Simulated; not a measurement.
# Phosphorene, 2 layers, S on P sites (48 atoms): cost and accuracy of settings

One fixed geometry of phosphorene, 2 layers, S on P sites (48 atoms) is solved on a ladder of settings. A setting counts as converged where the r.m.s. difference of forces stays under 1 % of the r.m.s. force.

Program: an electronic-structure code. Level of theory: Kohn-Sham DFT, PBE+D3(BJ), PAW (set soft_2), plane waves. Results are calculated unless marked as measured.

## (1) The starting structure

The cell holds 48 atoms: 41 P and 7 S. Its edges and angles: a = 10.141 Å, b = 8.927 Å, c = 19.584 Å, α = 90.0°, β = 90.0°, γ = 90.0°. It derives from P (phosphorene) and S. 2 layers of phosphorene (a = 3.314 Å), 3 x 2 cells, biaxial strain +2 %, every second layer slid by 0.500 of a1; facing planes 3.32 Å apart; 12 Å of vacuum; 7 of 48 P replaced by S at random; displaced by a Gaussian of 0.04 Å. Regions: layer 1, 24 atoms (20 P and 4 S); layer 2, 24 atoms (21 P and 3 S). Vacuum lies along c.

Limits known from the start: Beside vacuum, support functions can miss their usual error bounds without a warning. The electron count is odd and the run has no spin polarisation.

## (2) Plane-wave single point

The first run fixes the reference, at a cutoff of 420 eV.

File input.yaml:

```yaml
crystal:
  lattice:
    - [10.1408, 0.0, 0.0]
    - [0.0, 8.927, 0.0]
    - [0.0, 0.0, 19.584]
  atoms:
    - { symbol: P, position: [0.99849, 0.04113, 0.41534] }
    - { symbol: P, position: [0.00511, 0.96194, 0.30933] }
    - { symbol: P, position: [0.16332, 0.21154, 0.41552] }
    - { symbol: S, position: [0.16445, 0.28848, 0.30185] }
    - { symbol: P, position: [0.99123, 0.53878, 0.41474] }
    - { symbol: P, position: [0.00486, 0.45837, 0.30532] }
    - { symbol: P, position: [0.16665, 0.70667, 0.41325] }
    - { symbol: P, position: [0.16263, 0.79426, 0.3072] }
    - { symbol: P, position: [0.3359, 0.03287, 0.41666] }
    - { symbol: P, position: [0.33509, 0.96085, 0.3073] }
    - { symbol: P, position: [0.49777, 0.20832, 0.412] }
    - { symbol: P, position: [0.50051, 0.30017, 0.30321] }
    - { symbol: P, position: [0.33843, 0.54548, 0.4141] }
    - { symbol: S, position: [0.32168, 0.46244, 0.30591] }
    - { symbol: P, position: [0.49843, 0.71176, 0.41854] }
    - { symbol: P, position: [0.50467, 0.78744, 0.30736] }
    - { symbol: P, position: [0.66479, 0.0396, 0.41597] }
    - { symbol: P, position: [0.66981, 0.95682, 0.30809] }
    - { symbol: S, position: [0.83503, 0.20312, 0.41527] }
    - { symbol: P, position: [0.82664, 0.28838, 0.30675] }
    - { symbol: S, position: [0.66751, 0.54614, 0.41175] }
    - { symbol: P, position: [0.6719, 0.46091, 0.30676] }
    - { symbol: P, position: [0.83465, 0.7052, 0.41533] }
    - { symbol: P, position: [0.83633, 0.79697, 0.30415] }
    - { symbol: P, position: [0.16811, 0.03457, 0.6955] }
    - { symbol: P, position: [0.16673, 0.96292, 0.58477] }
    - { symbol: P, position: [0.32717, 0.20453, 0.69225] }
    - { symbol: P, position: [0.33079, 0.30099, 0.58337] }
    - { symbol: P, position: [0.16416, 0.54197, 0.6932] }
    - { symbol: P, position: [0.16573, 0.45795, 0.5815] }
    - { symbol: P, position: [0.34157, 0.70877, 0.69271] }
    - { symbol: P, position: [0.33523, 0.79874, 0.58562] }
    - { symbol: P, position: [0.50177, 0.0421, 0.69814] }
    - { symbol: P, position: [0.50416, 0.95958, 0.58625] }
    - { symbol: P, position: [0.67367, 0.21569, 0.69467] }
    - { symbol: P, position: [0.67472, 0.29426, 0.58998] }
    - { symbol: P, position: [0.5, 0.53944, 0.69532] }
    - { symbol: P, position: [0.49378, 0.46488, 0.58586] }
    - { symbol: P, position: [0.66793, 0.7046, 0.69425] }
    - { symbol: S, position: [0.66336, 0.78647, 0.5853] }
    - { symbol: P, position: [0.83105, 0.03879, 0.6951] }
    - { symbol: P, position: [0.83363, 0.95948, 0.58357] }
    - { symbol: P, position: [0.99874, 0.21112, 0.69287] }
    - { symbol: P, position: [0.9922, 0.28955, 0.58248] }
    - { symbol: P, position: [0.83561, 0.54524, 0.69318] }
    - { symbol: S, position: [0.83563, 0.45816, 0.5834] }
    - { symbol: S, position: [0.99948, 0.7129, 0.69317] }
    - { symbol: P, position: [0.00148, 0.79762, 0.58524] }
kpoints:
  mp_grid: { grid: [1, 2, 1] }
hamiltonian:
  xc: pbe
  dispersion: d3bj
scf:
  occupations: { method: gaussian, width: 0.05 }
output:
  forces: true
  populations: true
  dos:
    method: { smearing: { sigma: 0.15 } }
    de: 0.1
    projected:
      site_lists:
        P: [P]
        S: [S]
        layer_1: [0, 1, 2, 3, 4, 5, 6, 7, 8, 9, 10, 11, 12, 13, 14, 15, 16, 17, 18, 19, 20, 21, 22, 23]
        layer_2: [24, 25, 26, 27, 28, 29, 30, 31, 32, 33, 34, 35, 36, 37, 38, 39, 40, 41, 42, 43, 44, 45, 46, 47]
  eigenvalues: true
  write_density: true
  write_potential: true
  volumetric_format: npy
  elf: true
```

Launch:

```
$ dft run input.yaml --threads 4 --pin off --max-ram 8192MiB --backend cpu --events-out ev --progress --plain --runs-dir out
```

Numbers of over 12 decimals in the logs are rounded to 6 here.

Log:

```text
Engine: dft, x86_64-unknown-linux-gnu
Pseudopotentials: kind: paw
Pseudopotential: P, paw, valence charge 5, recommended cutoff 420 eV (normal), P.paw
Pseudopotential: S, paw, valence charge 6, recommended cutoff 420 eV (normal), S.paw
[... 5 lines on functional and potentials left out ...]
Crystal: 48 atoms, lattice volume = 1772.879 Å³
Basis set: ecut = 420 eV, 34597 PW (Γ), exchange–correlation on 144×120×270 points (8 copies of the dense FFT grid, shifted against one another)
Bands: 172, of which v1, the nominal top of the filled ones, is band 124 counted from 1 (123 counted from 0)
Symmetry: 1 space group operations
Space group: P1 (ITA 1), of the structure as read, at distance tolerance 1.2e-4 Å
k-points: 2
[... 5 lines on functional and potentials left out ...]
Initial density: superposition of atomic densities (neutral atoms: chi_scale 0, normalization atom), corrected by the library's trained network
Initial wavefunctions: pseudopotential atomic-orbital guess
Functional: x = pbe(κ = 0.804, μ = 0.219515), c = pbe(β = 0.066725)
SCF iter   1: F=—  HF=-37300.296500 eV  |F-HF|=—  |Δ(HF+E_count)|=         —  Δρ=6.21e-3  dr2=3.67e0  ethr=1.77e-3  ⟨swp⟩=8.5  Hψ=1977  notcnv=0  defer=28
preconditioner: auto → LDOS  [metal: Δε(μ)=0.039 eV  Ē_g=8.670 eV  σ=0.050 eV  W_gap=0.42  n_scr=218 (ndim 8)  ℏωp=13.9 eV  f_vac=0.414  D(μ)=20.09/eV (n_scr^D=84)  β→1.0]
SCF iter   2: F=—  HF=-37300.046378 eV  |F-HF|=—  |Δ(HF+E_count)|=   2.50e-1  Δρ=3.65e-3  dr2=7.48e-1  ethr=1.49e-3  ⟨swp⟩=2.5  Hψ=422  notcnv=0  defer=69
SCF iter   3: F=—  HF=-37299.981331 eV  |F-HF|=—  |Δ(HF+E_count)|=   6.50e-2  Δρ=9.71e-4  dr2=5.88e-2  ethr=3.03e-4  ⟨swp⟩=3.5  Hψ=401  notcnv=0  defer=79
SCF iter   4: F=—  HF=-37299.978183 eV  |F-HF|=—  |Δ(HF+E_count)|=   3.15e-3  Δρ=2.93e-4  dr2=4.59e-3  ethr=2.38e-5  ⟨swp⟩=2.5  Hψ=378  notcnv=0  defer=79
SCF iter   5: F=—  HF=-37299.977921 eV  |F-HF|=—  |Δ(HF+E_count)|=   2.62e-4  Δρ=1.10e-4  dr2=4.91e-4  ethr=1.86e-6  ⟨swp⟩=2.5  Hψ=472  notcnv=0  defer=79
SCF iter   6: F=—  HF=-37299.977932 eV  |F-HF|=—  |Δ(HF+E_count)|=   1.13e-5  Δρ=3.90e-5  dr2=6.96e-5  ethr=1.99e-7  ⟨swp⟩=3.0  Hψ=599  notcnv=0  defer=79
SCF iter   7: F=—  HF=-37299.978331 eV  |F-HF|=—  |Δ(HF+E_count)|=   3.98e-4  Δρ=1.42e-5  dr2=9.58e-6  ethr=2.82e-8  ⟨swp⟩=2.0  Hψ=507  notcnv=0  defer=79
SCF iter   8: F=—  HF=-37299.978330 eV  |F-HF|=—  |Δ(HF+E_count)|=   3.55e-7  Δρ=5.00e-6  dr2=8.97e-7  ethr=3.88e-9  ⟨swp⟩=2.0  Hψ=477  notcnv=0  defer=79
SCF iter   9: F=—  HF=-37299.978330 eV  |F-HF|=—  |Δ(HF+E_count)|=   5.67e-8  Δρ=1.78e-6  dr2=1.40e-7  ethr=3.63e-10  ⟨swp⟩=3.0  Hψ=517  notcnv=0  defer=79
SCF iter  10: F=-37299.978330 eV  HF=-37299.978330 eV  |F-HF|=2.08e-9  |Δ(HF+E_count)|=   1.31e-8  Δρ=6.98e-7  dr2=1.71e-8  ethr=4.05e-11  ⟨swp⟩=21.0  Hψ=3433  notcnv=0
SCF 1 converged in 10 iterations: F = -37299.978330 eV  dr2 = 1.71e-8
  greatest PAW one-centre occupation: 0.885 electrons in one spin orbital (limit 2), on the S atom at site 13 (counted from 0), in its partial waves of l = 0
WARN: The output density's exchange-correlation potential varies sharply where the density is thin. Do not read a vacuum level from v_tot or v_xc, or from such a field of the output density. On a cell that repeats whose density bears no net charge and no dipole along the vacuum's axis use v_es (v_loc + v_h of the components); [...]
SCF converged after 10 iterations
Free energy (F): -37299.978330 eV
Harris-Foulkes:  -37299.978330 eV  (|F-HF|=2.08e-9)
Internal energy: -37299.959474 eV  (E = F + TS)
E sigma→0 (E₀):  -37299.968902 eV
Entropy (-TS):   -0.018856 eV (-0.393 meV/atom)
Fermi energy:    1.985720 eV
--- Per-component energies (eV) ---
  E_band       = -1251.518632
  E_kinetic    = 3582.833620
  E_local      = -48765.387625  (includes V_loc(G=0)·N_el)
  E_nonlocal   = 1589.407382
  E_hartree    = 22874.394710
  E_xc         = -3171.583911
  E_vxc        = -3064.691074  (∫ρ·V_xc dr)
  E_paw        = -27542.726299  (= ΣΔE_a)
  E_vpaw       = -342.466375  (= ΣTr[D̂ρ^β])
  E_aug_tail   = 0.000146  (compensation charges beyond the density's cutoff)
  E_ewald      = 14146.611893
  E_disp       = -13.509389  (pairwise vdW)
  E_smearing   = -0.018856  (= −TS)
  E_closure    = 0.000000  (closes the sum)
  Σ components = -37299.978330   (vs F -37299.978330, Δ=0.00e0)
--- Forces (eV/Å), atoms counted from 1 ---
  atom   1  P      0.62632455    -0.38230723     0.65478930
  atom   2  P     -0.58175223     0.41408435    -0.39392558
  atom   3  P      0.19308186    -0.60408069    -0.33509349
  atom   4  S     -3.10274957    -1.69676239     0.55470393
  atom   5  P      1.05850189    -0.31518367    -0.10245615
  atom   6  P     -0.59829571    -0.51954132    -0.21742340
  atom   7  P     -0.21370668     0.03345904     0.69929308
  atom   8  P      0.62702519    -0.29051059    -0.18091210
  atom   9  P     -0.12932010     0.45953067     0.09626058
  atom  10  P     -0.12151268    -0.27145022     0.05991377
  atom  11  P      0.17044712     0.07287019    -0.06673592
  atom  12  P      0.34190995     0.10124047     0.10216669
  atom  13  P     -0.23099914    -0.11153692    -0.23231151
  atom  14  S      2.96235288     1.74812559     0.70820433
[...]
atom  47  S     -0.29095837     0.11224413     0.00468502
  atom  48  P     -0.40507705    -0.08210540    -0.57041887
  max |Σ_I F_I| component: 5.61e-6 eV/Å
--- Band table (eV) ---
  k-point 0: bands = ["-14.8835", "-14.7302", "-14.2560", "-14.1568", [... 156 levels ...], "4.3568", "4.4129", "4.4301", "4.4970", "4.5283", "4.5717", "4.6252", "4.6510", "4.7201", "4.7532", "4.7749", "4.8602"]
  k-point 1: bands = ["-14.8305", "-14.6642", "-14.3018", "-14.2528", [... 156 levels ...], "4.2687", "4.3730", "4.5263", "4.5513", "4.6196", "4.6583", "4.7457", "4.7865", "5.0047", "5.1224", "5.1623", "5.2339"]
--- Löwdin populations: 48 sites ---
  site symbol       q [e]
     0      P      4.8446
     1      P      4.9029
     2      P      4.9044
[...]
47      P      4.8804
  spilling = 0.016944 (of n_electrons = 247.000000)
```

Elapsed: 38 s, on 4 threads of AMD EPYC 7R43, shared host; peak memory 3.5 GiB; 2.3 min of CPU time.

The program notes that the exchange-correlation potential is rough where the density is thin.

Read from the output:

* free energy: -37299.9783 eV
* free energy per atom: -777.0829 eV/atom
* SCF cycles: 10
* r.m.s. force component: 0.623 eV/Å
* longest force: 3.58 eV/Å
* Fermi energy: 1.986 eV
* levels partly filled by over 2 per cent: 3
* potential in mid-vacuum, over the Fermi level: 4.28 eV
* potential 4.5 Å over the upper face: 4.274 eV
* potential 4.5 Å under the lower face: 4.287 eV
* spilling of the projection: 0.01694

The r.m.s. force component of 0.62 eV/Å sets the scale for the differences below.

## (3) Support functions low

The cell is solved in localised support functions. The level low gives here a grid of 48×48×90 points and a radius of 4.21 Å.

This step: Kohn-Sham DFT, PBE+D3(BJ), PAW (set soft_2), localised support functions (low).

input.yaml, the sections that differ from step 2:

```yaml
scf:
  occupations: { method: gaussian, width: 0.05 }
  eigensolver: { kind: { support_functions: { accuracy: low } } }
  mixing: { beta: 0.4 }
  max_iter: 150
output:
  forces: true
  eigenvalues: true
# crystal, kpoints, hamiltonian: as in step 2
```

Log:

```text
Warning: scf.eigensolver.kind.support_functions: disabling space-group detection — the functions' gradient is summed over unrotated k-points, so no spatial operation reduces the k-mesh or symmetrises the density; time reversal is kept, so that k and −k are solved as one point where they differ and the mesh holds both, and exact exchange and, on two spinor components, a DFT+U term hold to it where the run has them: [...]
settings of this run that can trade accuracy for cost: scf.eigensolver.kind.support_functions; scf.eigensolver.kind.support_functions.accuracy: low [...]
[...]
Crystal: 48 atoms, lattice volume = 1772.879 Å³
Basis set: ecut = 420 eV, 34597 PW (Γ), exchange–correlation on 144×128×270 points (8 copies of the dense FFT grid, shifted against one another)
Bands: 149, of which v1, the nominal top of the filled ones, is band 124 counted from 1 (123 counted from 0)
Symmetry: 1 space group operations
k-points: 2
[...]
Eigensolver: Support functions (low, 48×48×90 points, laid for a spacing of at most 0.237286 Å, radius 4.214539 Å, 37 sites without an atom, 1 species' potentials softened for the grid, 2 wholly corrected for its errors in the mean over positions, 2 with the egg-box correction, energy correction by exact trace)
[...]
SCF iter   1: F=—  HF=-37264.738305 eV  |F-HF|=—  |Δ(HF+E_count)|=         —  Δρ=2.68e-2  dr2=1.14e1  ethr=1.00e-1
[...]
SCF iter  11: F=—  HF=-37299.989084 eV  |F-HF|=—  |Δ(HF+E_count)|=   8.91e-4  Δρ=3.53e-5  dr2=3.46e-5  ethr=7.70e-8  κ⁻¹=3.1e-5(r=7)
SCF iter  12: F=-37299.989758 eV  HF=-37299.989759 eV  |F-HF|=1.06e-6  |Δ(HF+E_count)|=   6.75e-4  Δρ=1.67e-5  dr2=7.83e-6  ethr=1.40e-8
SCF 1 converged in 12 iterations: F = -37299.999824 eV  dr2 = 7.83e-6
[...]
SCF converged after 12 iterations
Stability not checked: this state was not tested for a lower state beside it, because the mixer in use, unlike msr1, does not test its closes by its own steps (another_mixer; see scf.mixing.algorithm and scf.lower_state_search)
Free energy (F): -37299.999824 eV
[...]
Internal energy: -37299.981073 eV  (E = F + TS)
E sigma→0 (E₀):  -37299.990448 eV
Entropy (-TS):   -0.018750 eV (-0.391 meV/atom)
Fermi energy:    1.985820 eV
[...]
Σ components = -37299.999824   (vs F -37299.999824, Δ=0.00e0)
--- Forces (eV/Å), atoms counted from 1 ---
  atom   1  P      0.62637088    -0.38260468     0.65436089
  atom   2  P     -0.58164825     0.41432207    -0.39372579
  atom   3  P      0.19302053    -0.60388663    -0.33530078
  atom   4  S     -3.10229714    -1.69662548     0.55494215
[...]
atom  48  P     -0.40499009    -0.08236088    -0.57014934
  max |Σ_I F_I| component: 6.79e-4 eV/Å
--- Band table (eV) ---
[...]
```

It took 2.9 min on 4 threads; peak memory 2.4 GiB.

The program notes that the band table was not solved further than the SCF left it and it switched symmetry off.

Keys that differ from the reference: support_functions.accuracy = "low", scf.max_iter = 150 and scf.mixing.beta = 0.4.

Forces differ from the reference by 0.29 meV/Å r.m.s., 0.047 % of their size, well within a tolerance of 1 %; the energy by -0.45 meV/atom. It took 2.9 min and 12 cycles; the reference's time can't be set against it, since the two runs asked for unlike analyses.

## (4) Cutoff 300 eV

A lower cutoff means fewer plane waves; the question is what that does to the forces. It goes from 420 to 300 eV.

This step: Kohn-Sham DFT, PBE+D3(BJ), PAW (set soft_2), plane waves.

input.yaml, the sections that differ from step 3:

```yaml
scf:
  occupations: { method: gaussian, width: 0.05 }
output:
  forces: true
  populations: true
  dos:
    method: { smearing: { sigma: 0.08 } }
    de: 0.1
    projected:
      site_lists:
        P: [P]
        S: [S]
        layer_1: [0, 1, 2, 3, 4, 5, 6, 7, 8, 9, 10, 11, 12, 13, 14, 15, 16, 17, 18, 19, 20, 21, 22, 23]
        layer_2: [24, 25, 26, 27, 28, 29, 30, 31, 32, 33, 34, 35, 36, 37, 38, 39, 40, 41, 42, 43, 44, 45, 46, 47]
  eigenvalues: true
basis:
  ecutwfc: "300 eV"
# crystal, kpoints, hamiltonian: as in step 3
```

Log:

```text
Warning: basis.ecutwfc = 300 eV is below the records' recommended 420 eV, and the density's cutoff is lower with it unless basis.ecutrho_ratio is high enough to keep the records' density cutoff: compare with a run at a higher cutoff
[...]
Crystal: 48 atoms, lattice volume = 1772.879 Å³
Basis set: ecut = 300 eV, 20927 PW (Γ), exchange–correlation on 120×108×240 points (8 copies of the dense FFT grid, shifted against one another)
Bands: 172, of which v1, the nominal top of the filled ones, is band 124 counted from 1 (123 counted from 0)
Symmetry: 1 space group operations
[...]
k-points: 2
[...]
SCF iter   1: F=—  HF=-37298.440406 eV  |F-HF|=—  |Δ(HF+E_count)|=         —  Δρ=6.35e-3  dr2=3.73e0  ethr=1.77e-3  ⟨swp⟩=8.0  Hψ=1851  notcnv=0  defer=24
[...]
SCF iter  10: F=-37298.132092 eV  HF=-37298.132092 eV  |F-HF|=2.58e-9  |Δ(HF+E_count)|=   1.33e-8  Δρ=7.81e-7  dr2=2.05e-8  ethr=4.05e-11  ⟨swp⟩=15.0  Hψ=2099  notcnv=0
SCF 1 converged in 10 iterations: F = -37298.132092 eV  dr2 = 2.05e-8
[...]
SCF converged after 10 iterations
Free energy (F): -37298.132092 eV
[...]
Internal energy: -37298.112947 eV  (E = F + TS)
E sigma→0 (E₀):  -37298.122520 eV
Entropy (-TS):   -0.019145 eV (-0.399 meV/atom)
Fermi energy:    1.986332 eV
[...]
--- Forces (eV/Å), atoms counted from 1 ---
  atom   1  P      0.63449865    -0.38653368     0.64833357
  atom   2  P     -0.57910058     0.40716142    -0.39001763
  atom   3  P      0.18977030    -0.60741773    -0.32453212
  atom   4  S     -3.11807072    -1.71211610     0.54336768
  atom   5  P      1.04878624    -0.31017774    -0.10341029
  atom   6  P     -0.60200401    -0.51426263    -0.21819954
  atom   7  P     -0.20709243     0.03470998     0.69581100
  atom   8  P      0.62315969    -0.28352714    -0.17873269
  atom   9  P     -0.12749338     0.45750353     0.09387678
  atom  10  P     -0.12283563    -0.27147954     0.06035504
  atom  11  P      0.17072048     0.07161282    -0.06619095
  atom  12  P      0.34987832     0.09769609     0.09998735
  atom  13  P     -0.22670445    -0.09903760    -0.22507462
  atom  14  S      2.97638259     1.76513597     0.70202094
[...]
atom  47  S     -0.29136308     0.12165540     0.01485604
  atom  48  P     -0.40672251    -0.06946687    -0.58173513
  max |Σ_I F_I| component: 5.06e-6 eV/Å
--- Band table (eV) ---
[...]
--- Löwdin populations: 48 sites ---
  site symbol       q [e]
     0      P      4.8448
     1      P      4.9031
     2      P      4.9044
[...]
47      P      4.8808
  spilling = 0.016909 (of n_electrons = 247.000000)
```

It took 39 s on 4 threads; peak memory 2.2 GiB; 83 s of CPU time.

The program notes that the cutoff lies under the one recommended for these potentials.

Forces differ from the reference by 6.7 meV/Å r.m.s., 1.1 % of their size, over a tolerance of 1 %; the energy by +38 meV/atom. The setting is coarser than the default on purpose.

[end of part 1 of 3]

[Logs are printed without paths, hosts, clocks, repeated set-up lines and the standing remarks that a program may print on its own settings, such as how far it seeks lower states.]

[Hosts, paths, dates, database ids (printed as entryN), source tags and the programs' standing remarks are cut or masked in the printed files.]
